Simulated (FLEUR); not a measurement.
# TmAl2Ge2: moments or none, part 2 of 3

Aim: find out whether TmAl2Ge2 carries moments when they start parallel, and what they gain.

FLEUR MaX-R8.1; LDA (VWN) with U = 8.2 eV, J = 0.7 eV on Tm f; all-electron FLAPW, Dirac cores, scalar-relativistic bands. The settings are cheaper than careful work needs.

So far. Step 2 (Run 1 (ferro +)): After 90 cycles the largest moment stands at 1.72 μB.

### 3. Start 2: no spin polarisation

A spinless run shows what the cell costs with no moments; under a U that can hold a penalty on part-filled orbitals beside the lost exchange.

Contents of inp.xml:

```
<?xml version="1.0" encoding="UTF-8" standalone="no"?>
<fleurInput fleurInputVersion="0.39">
   <comment>
      TmAl2Ge2
   </comment>
   <calculationSetup>
      <cutoffs Kmax="4.1" Gmax="12.3" GmaxXC="12.3" numbands="0"/>
      <scfLoop itmax="130" minDistance="0.0001" maxIterBroyd="15" imix="Anderson" alpha="0.02" precondParam="0.0" spinf="2.0" sdNocoIR="T"/>
      <coreElectrons ctail="T" frcor="F" kcrel="0" coretail_lmax="0"/>
      <xcFunctional name="vwn" relativisticCorrections="F"/>
      <magnetism jspins="1"/>
      <soc l_soc="F" theta="0.0" phi="0.0" spav="F"/>
      <expertModes spex="0" secvar="F"/>
      <geometryOptimization l_f="F" forcealpha="1.0" forcemix="BFGS" epsdisp="0.00001" epsforce="0.00001"/>
      <ldaU l_linMix="F" mixParam="0.05" spinf="1.0"/>
   </calculationSetup>
   <cell>
      <bzIntegration valenceElectrons="57.0" mode="hist" fermiSmearingEnergy="0.00073499">
         <kPointListSelection listName="default-1"/>
         <xi:include xmlns:xi="http://www.w3.org/2001/XInclude" href="kpts.xml"> </xi:include>
      </bzIntegration>
      <xi:include xmlns:xi="http://www.w3.org/2001/XInclude" href="sym.xml"> </xi:include>
      <bulkLattice scale="1.0">
         <bravaisMatrix>
            <row-1>    7.9749575648601025    -0.0000000000377945     0.0000000000000000</row-1>
            <row-2>   -3.9874787823922571     6.9065158452941988     0.0000000000000000</row-2>
            <row-3>    0.0000000000000000     0.0000000000000000    12.3272320982597705</row-3>
         </bravaisMatrix>
      </bulkLattice>
   </cell>
   <atomSpecies>
      <species name="Thulium (Tm)" element="Tm" atomicNumber="69">
         <mtSphere radius="2.64" gridPoints="873" logIncrement="0.015"/>
         <atomicCutoffs lmax="10" lnonsphr="8"/>
         <electronConfig flipSpins="F">
            <coreConfig>(1s1/2) (2s1/2) (2p1/2) (2p3/2) (3s1/2) (3p1/2) (3p3/2) (4s1/2) (3d3/2) (3d5/2) (4p1/2) (4p3/2) (4d3/2) (4d5/2)</coreConfig>
            <valenceConfig>(5s1/2) (5p1/2) (5p3/2) (6s1/2) (4f5/2) (4f7/2)</valenceConfig>
            <stateOccupation state="(4f5/2)" spinUp="2.785714" spinDown="2.785714"/>
            <stateOccupation state="(4f7/2)" spinUp="3.714286" spinDown="3.714286"/>
         </electronConfig>
         <energyParameters s="6" p="6" d="5" f="4"/>
         <ldaU l="3" U="8.2" J="0.7" l_amf="F"/>
         <lo type="SCLO" l="0" n="5" eDeriv="0"/>
         <lo type="SCLO" l="1" n="5" eDeriv="0"/>
      </species>
      <species name="Aluminum (Al)" element="Al" atomicNumber="13">
         <mtSphere radius="1.83" gridPoints="605" logIncrement="0.019"/>
         <atomicCutoffs lmax="8" lnonsphr="6"/>
         <electronConfig flipSpins="F">
            <coreConfig>(1s1/2) (2s1/2) (2p1/2) (2p3/2)</coreConfig>
            <valenceConfig>(3s1/2) (3p1/2) (3p3/2)</valenceConfig>
            <stateOccupation state="(3p1/2)" spinUp="0.166667" spinDown="0.166667"/>
            <stateOccupation state="(3p3/2)" spinUp="0.333333" spinDown="0.333333"/>
         </electronConfig>
         <energyParameters s="3" p="3" d="3" f="4"/>
      </species>
      <species name="Germanium (Ge)" element="Ge" atomicNumber="32">
         <mtSphere radius="2.8" gridPoints="925" logIncrement="0.014"/>
         <atomicCutoffs lmax="10" lnonsphr="8"/>
         <electronConfig flipSpins="F">
            <coreConfig>(1s1/2) (2s1/2) (2p1/2) (2p3/2) (3s1/2) (3p1/2) (3p3/2)</coreConfig>
            <valenceConfig>(4s1/2) (3d3/2) (3d5/2) (4p1/2) (4p3/2)</valenceConfig>
            <stateOccupation state="(4p1/2)" spinUp="0.333333" spinDown="0.333333"/>
            <stateOccupation state="(4p3/2)" spinUp="0.666667" spinDown="0.666667"/>
         </electronConfig>
         <energyParameters s="4" p="4" d="3" f="4"/>
      </species>
   </atomSpecies>
   <atomGroups>
      <atomGroup species="Thulium (Tm)">
         <relPos label="                   1">.0000000000 .0000000000 .0000000000</relPos>
         <force calculate="T" relaxXYZ="TTT"/>
      </atomGroup>
      <atomGroup species="Aluminum (Al)">
         <relPos label="                   2">1.000/3.000 -1.000/3.000 -.3535305300</relPos>
         <relPos label="                   3">-1.000/3.000 1.000/3.000 .3535305300</relPos>
         <force calculate="T" relaxXYZ="TTT"/>
      </atomGroup>
      <atomGroup species="Germanium (Ge)">
         <relPos label="                   4">1.000/3.000 -1.000/3.000 .2554482300</relPos>
         <relPos label="                   5">-1.000/3.000 1.000/3.000 -.2554482300</relPos>
         <force calculate="T" relaxXYZ="TTT"/>
      </atomGroup>
   </atomGroups>
   <output dos="F" band="F" slice="F">
      <bandDOS minEnergy="-.5*Htr" maxEnergy="0.5*Htr" sigma="0.015" storeEVData="T"/>
      <plotting iplot="0" polar="F">
         <plot TwoD="T" vec1="  1.0  0.0  0.0" vec2="  0.0  1.0  0.0" vec3="  0.0  0.0  1.0" zero="  0.0  0.0  0.0" file="plot"/>
      </plotting>
      <moessbauerParams electricFieldGradient="F" isomerShift="F" coreHyperfine="F" valenceHyperfine="F"/>
   </output>
</fleurInput>
```

Contents of crystal.txt:

```
TmAl2Ge2
&input film=F cartesian=F /
4.22016580130  -0.00000000002  0.00000000000
-2.11008290063  3.65477079212  0.00000000000
0.00000000000  0.00000000000  6.52329030000
1.8897261246
1.0 1.0 1.0

5
69 0.00000000000  0.00000000000  0.00000000000
13 0.33333333333  0.66666666667  0.64646947000
13 0.66666666667  0.33333333333  0.35353053000
32 0.33333333333  0.66666666667  0.25544823000
32 0.66666666667  0.33333333333  0.74455177000

&kpt div1=4 div2=4 div3=2 gamma=T /
```

Command:

```sh
> OMP_NUM_THREADS=1 inpgen -f crystal.txt > inpgen.log  # inp.xml is then edited as shown
> OMP_NUM_THREADS=1 mpirun -n 4 fleur_MPI > fleur.log
```

What it wrote:

```text
[banner, memory and clock lines left out]
Welcome to FLEUR        (www.flapw.de)
      MaX-Release 8.1          (www.max-centre.eu)

 ========== k-point set info ==========
 Selected k-point list: default-1
 k-point list type: mesh
 4 x 4 x 2
 Number of k points: 8

 ------------Calculation Setup---------------------------
 Number of PE/node        :            4
 Number of OMP-threads    :            1
 k-points in parallel     :            4
 pe's per k-point         :            1
 No of k-point loops      :            2
 Eigenvalue solver        :       lapack
 Number of basis functions:          832
 Approximate size of matrices (H+S) per k-point:         0.010 GB
 no density matrix found ... skipping LDA+U
 Reset of history
 Iteration:     1   Distance:     105.32219607 me/bohr^3
 Iteration:     2   Distance:      34.32186825 me/bohr^3
 Iteration:     3   Distance:      19.02808738 me/bohr^3
 Iteration:     4   Distance:      18.71610889 me/bohr^3
 Iteration:     5   Distance:      14.59068830 me/bohr^3
 Iteration:     6   Distance:      28.48632201 me/bohr^3
 Iteration:     7   Distance:      26.82543450 me/bohr^3
 Iteration:     8   Distance:      31.18727959 me/bohr^3
 Iteration:     9   Distance:      33.17145914 me/bohr^3
 Iteration:    10   Distance:      18.83009959 me/bohr^3
[... 40 iterations left out ...]
 Iteration:    51   Distance:       0.00979125 me/bohr^3
 Iteration:    52   Distance:       0.01406603 me/bohr^3
 Iteration:    53   Distance:       0.00534023 me/bohr^3
 Iteration:    54   Distance:       0.00108705 me/bohr^3
 Iteration:    55   Distance:       0.00131983 me/bohr^3
 Iteration:    56   Distance:       0.00116152 me/bohr^3
 Iteration:    57   Distance:       0.00130024 me/bohr^3
 Iteration:    58   Distance:       0.00024877 me/bohr^3
 Iteration:    59   Distance:       0.00013976 me/bohr^3
 Iteration:    60   Distance:       0.00004805 me/bohr^3

 ********************************************************************
 Run finished successfully
 Stop message:
   all done
 ********************************************************************

--- out.xml (last complete iteration) ---
<iteration numberForCurrentRun="   60" overallNumber="   60">
         [... left out ...]
         <bandgap value="0.0332124077" units="eV"/>
         <sumValenceSingleParticleEnergies value="-13.0829702502" units="Htr"/>
         <FermiEnergy value="0.2805814380" units="Htr"/>
         <valenceDensity>
            <mtCharges spin="1">
               <mtCharge atomType="1" total="21.2551928" s="2.1224448" p="5.9147863" d="0.4109752" f="12.8042575"/>
               <mtCharge atomType="2" total="0.6584612" s="0.3326785" p="0.2861968" d="0.0376427" f="0.0017540"/>
               <mtCharge atomType="3" total="13.9379651" s="1.4911237" p="2.3732723" d="10.0454899" f="0.0209837"/>
            </mtCharges>
            <spinDependentCharge spin="1" total="57.0000000" interstitial="6.5519546" mtSpheres="50.4480454"/>
            <totalCharge value="57.0000000000"/>
         </valenceDensity>
         [... left out ...]
         <totalEnergy value="   -18249.8885410426" units="Htr">
            <sumOfEigenvalues value="   -10965.9798032799">
               <coreElectrons value="-10952.8968330297"/>
               <valenceElectrons value="-13.0829702502"/>
            </sumOfEigenvalues>
            <densityCoulombPotentialIntegral value="-30136.6898706884"/>
            <densityEffectivePotentialIntegral value="-30756.7262163784"/>
            <chargeDenXCDenIntegral value="-467.6830408793"/>
            <FockExchangeEnergyValence value="0.0000000000"/>
            <FockExchangeEnergyCore value="0.0000000000"/>
         [... left out ...]
            <dftUCorrection value="-1.6374679775"/>
            <tkbTimesEntropy value="0.0006696998"/>
            <freeEnergy value="-18249.8892107424"/>
            <extrapolationTo0K value="-18249.8888758925"/>
         </totalEnergy>
         [... left out ...]
         <ldaUDensityMatrixConvergence>
            <distance spin="1" distance="0.000005"/>
         </ldaUDensityMatrixConvergence>
         <densityConvergence units="me/bohr^3">
            <chargeDensity spin="1" distance="0.0000480528"/>
         </densityConvergence>
      </iteration>
```

Elapsed: 55 s, on 4 MPI ranks of Arm Neoverse V1, shared host; peak memory 0.32 GiB.

Read from the output:

```
free energy                                                       : -496604.7843 eV
program's band gap on this mesh (in a metal only a level spacing) : 0.03321 eV
final state                                                       : non-magnetic (no spin polarisation)
```

It lies 1795 meV a seeded atom over the first start.

### 4. Another try

A slip in the input shows what the program catches and what it lets pass.

Contents of inp.xml:

```
<?xml version="1.0" encoding="UTF-8" standalone="no"?>
<fleurInput fleurInputVersion="0.39">
   <comment>
      TmAl2Ge2
   </comment>
   <calculationSetup>
      <cutoffs Kmax="4.1" Gmax="5.0" GmaxXC="5.0" numbands="0"/>
      <scfLoop itmax="50" minDistance="0.0001" maxIterBroyd="15" imix="Anderson" alpha="0.02" precondParam="0.0" spinf="2.0" sdNocoIR="T"/>
      <coreElectrons ctail="T" frcor="F" kcrel="0" coretail_lmax="0"/>
      <xcFunctional name="vwn" relativisticCorrections="F"/>
      <magnetism jspins="2"/>
      <soc l_soc="F" theta="0.0" phi="0.0" spav="F"/>
      <expertModes spex="0" secvar="F"/>
      <geometryOptimization l_f="F" forcealpha="1.0" forcemix="BFGS" epsdisp="0.00001" epsforce="0.00001"/>
      <ldaU l_linMix="F" mixParam="0.05" spinf="1.0"/>
   </calculationSetup>
   <cell>
      <bzIntegration valenceElectrons="57.0" mode="hist" fermiSmearingEnergy="0.00073499">
         <kPointListSelection listName="default-1"/>
         <xi:include xmlns:xi="http://www.w3.org/2001/XInclude" href="kpts.xml"> </xi:include>
      </bzIntegration>
      <xi:include xmlns:xi="http://www.w3.org/2001/XInclude" href="sym.xml"> </xi:include>
      <bulkLattice scale="1.0">
         <bravaisMatrix>
            <row-1>    7.9749575648601025    -0.0000000000377945     0.0000000000000000</row-1>
            <row-2>   -3.9874787823922571     6.9065158452941988     0.0000000000000000</row-2>
            <row-3>    0.0000000000000000     0.0000000000000000    12.3272320982597705</row-3>
         </bravaisMatrix>
      </bulkLattice>
   </cell>
   <atomSpecies>
      <species name="Thulium (T2.002" element="Tm" atomicNumber="69">
         <mtSphere radius="2.64" gridPoints="873" logIncrement="0.015"/>
         <atomicCutoffs lmax="10" lnonsphr="8"/>
         <electronConfig flipSpins="F">
            <coreConfig>(1s1/2) (2s1/2) (2p1/2) (2p3/2) (3s1/2) (3p1/2) (3p3/2) (4s1/2) (3d3/2) (3d5/2) (4p1/2) (4p3/2) (4d3/2) (4d5/2)</coreConfig>
            <valenceConfig>(5s1/2) (5p1/2) (5p3/2) (6s1/2) (4f5/2) (4f7/2)</valenceConfig>
            <stateOccupation state="(4f5/2)" spinUp="3.0" spinDown="2.5714285714286"/>
            <stateOccupation state="(4f7/2)" spinUp="4.0" spinDown="3.4285714285714"/>
         </electronConfig>
         <energyParameters s="6" p="6" d="5" f="4"/>
         <ldaU l="3" U="8.2" J="0.7" l_amf="F"/>
         <lo type="SCLO" l="0" n="5" eDeriv="0"/>
         <lo type="SCLO" l="1" n="5" eDeriv="0"/>
      </species>
      <species name="Aluminum (Al)" element="Al" atomicNumber="13">
         <mtSphere radius="1.83" gridPoints="605" logIncrement="0.019"/>
         <atomicCutoffs lmax="8" lnonsphr="6"/>
         <electronConfig flipSpins="F">
            <coreConfig>(1s1/2) (2s1/2) (2p1/2) (2p3/2)</coreConfig>
            <valenceConfig>(3s1/2) (3p1/2) (3p3/2)</valenceConfig>
            <stateOccupation state="(3p1/2)" spinUp="0.166667" spinDown="0.166667"/>
            <stateOccupation state="(3p3/2)" spinUp="0.333333" spinDown="0.333333"/>
         </electronConfig>
         <energyParameters s="3" p="3" d="3" f="4"/>
      </species>
      <species name="Germanium (Ge)" element="Ge" atomicNumber="32">
         <mtSphere radius="2.8" gridPoints="925" logIncrement="0.014"/>
         <atomicCutoffs lmax="10" lnonsphr="8"/>
         <electronConfig flipSpins="F">
            <coreConfig>(1s1/2) (2s1/2) (2p1/2) (2p3/2) (3s1/2) (3p1/2) (3p3/2)</coreConfig>
            <valenceConfig>(4s1/2) (3d3/2) (3d5/2) (4p1/2) (4p3/2)</valenceConfig>
            <stateOccupation state="(4p1/2)" spinUp="0.333333" spinDown="0.333333"/>
            <stateOccupation state="(4p3/2)" spinUp="0.666667" spinDown="0.666667"/>
         </electronConfig>
         <energyParameters s="4" p="4" d="3" f="4"/>
      </species>
   </atomSpecies>
   <atomGroups>
      <atomGroup species="Thulium (T2.002">
         <relPos label="                   1">.0000000000 .0000000000 .0000000000</relPos>
         <force calculate="T" relaxXYZ="TTT"/>
      </atomGroup>
      <atomGroup species="Aluminum (Al)">
         <relPos label="                   2">1.000/3.000 -1.000/3.000 -.3535305300</relPos>
         <relPos label="                   3">-1.000/3.000 1.000/3.000 .3535305300</relPos>
         <force calculate="T" relaxXYZ="TTT"/>
      </atomGroup>
      <atomGroup species="Germanium (Ge)">
         <relPos label="                   4">1.000/3.000 -1.000/3.000 .2554482300</relPos>
         <relPos label="                   5">-1.000/3.000 1.000/3.000 -.2554482300</relPos>
         <force calculate="T" relaxXYZ="TTT"/>
      </atomGroup>
   </atomGroups>
   <output dos="F" band="F" slice="F">
      <bandDOS minEnergy="-.5*Htr" maxEnergy="0.5*Htr" sigma="0.015" storeEVData="T"/>
      <plotting iplot="0" polar="F">
         <plot TwoD="T" vec1="  1.0  0.0  0.0" vec2="  0.0  1.0  0.0" vec3="  0.0  0.0  1.0" zero="  0.0  0.0  0.0" file="plot"/>
      </plotting>
      <moessbauerParams electricFieldGradient="F" isomerShift="F" coreHyperfine="F" valenceHyperfine="F"/>
   </output>
</fleurInput>
```

Contents of crystal.txt:

```
TmAl2Ge2
&input film=F cartesian=F /
4.22016580130  -0.00000000002  0.00000000000
-2.11008290063  3.65477079212  0.00000000000
0.00000000000  0.00000000000  6.52329030000
1.8897261246
1.0 1.0 1.0

5
69 0.00000000000  0.00000000000  0.00000000000 : 2.002
13 0.33333333333  0.66666666667  0.64646947000
13 0.66666666667  0.33333333333  0.35353053000
32 0.33333333333  0.66666666667  0.25544823000
32 0.66666666667  0.33333333333  0.74455177000

&kpt div1=4 div2=4 div3=2 gamma=T /
```

What it wrote:

```text
[banner, memory and clock lines left out]
Welcome to FLEUR        (www.flapw.de)
      MaX-Release 8.1          (www.max-centre.eu)

 ========== k-point set info ==========
 Selected k-point list: default-1
 k-point list type: mesh
 4 x 4 x 2
 Number of k points: 8

 ------------Calculation Setup---------------------------
 Number of PE/node        :            4
 Number of OMP-threads    :            1
 k-points in parallel     :            4
 pe's per k-point         :            1
 No of k-point loops      :            2
 Eigenvalue solver        :       lapack
 Number of basis functions:          832
 Approximate size of matrices (H+S) per k-point:         0.010 GB
 Error for k-point            4
 Error for k-point            2
 Error for k-point            1
 Error for k-point            3
**************FLEUR-Error*****************
Error message: Diagonalization via LAPACK failed(zhegvx/dsygvx)
Error number: 1128
Error from PE:0/4
Other PEs with error messages:
     1-Diagonalization via LAPACK failed(zhegvx/dsygvx)
     2-Diagonalization via LAPACK failed(zhegvx/dsygvx)
     3-Diagonalization via LAPACK failed(zhegvx/dsygvx)
*****************************************

Memory (rank 0): 0.069 GB (peak 0.081 GB)
```

The job ended after 3.3 s (4 MPI ranks; peak memory 0.27 GiB).

The input passed the program's checks, and the first cycle failed.

The program's message: “Diagonalization via LAPACK failed(zhegvx/dsygvx)”

The fault in the input: a density cutoff under twice Kmax.

The density holds products of basis functions, so Gmax must be at least twice Kmax; three times is usual.

### 5. Ranking

Free energies are divided by the number of seeded atoms.

Orders:

| start | final state | typed order kept | energy over the lowest (meV a seeded atom) | largest sphere moment (μB) | net moment (μB a primitive cell) | mesh matched | CPU time (s) |
| --- | --- | --- | --- | --- | --- | --- | --- |
| ferro + | ferromagnetic | yes | 0 | 1.722 | 1.796 | yes | 635.6 |
| no spin polarisation | non-magnetic | - | 1795 | 0 | 0 | yes | 220 |

(Part 2 of 3 ends here.)

[Logs and program files are shortened in this print: banners, set-up blocks, solver, clock and traceback lines can be left out without a mark of their own.]

[Logs are printed without paths, hosts, clocks, repeated set-up lines and the standing remarks that a program may print on its own settings, such as how far it seeks lower states.]

[Hosts, paths, dates, database ids (printed as entryN), source tags and the programs' standing remarks are cut or masked in the printed files.]

[Where a cell is said to come from a database of computed structures, the database is the Materials Project.]
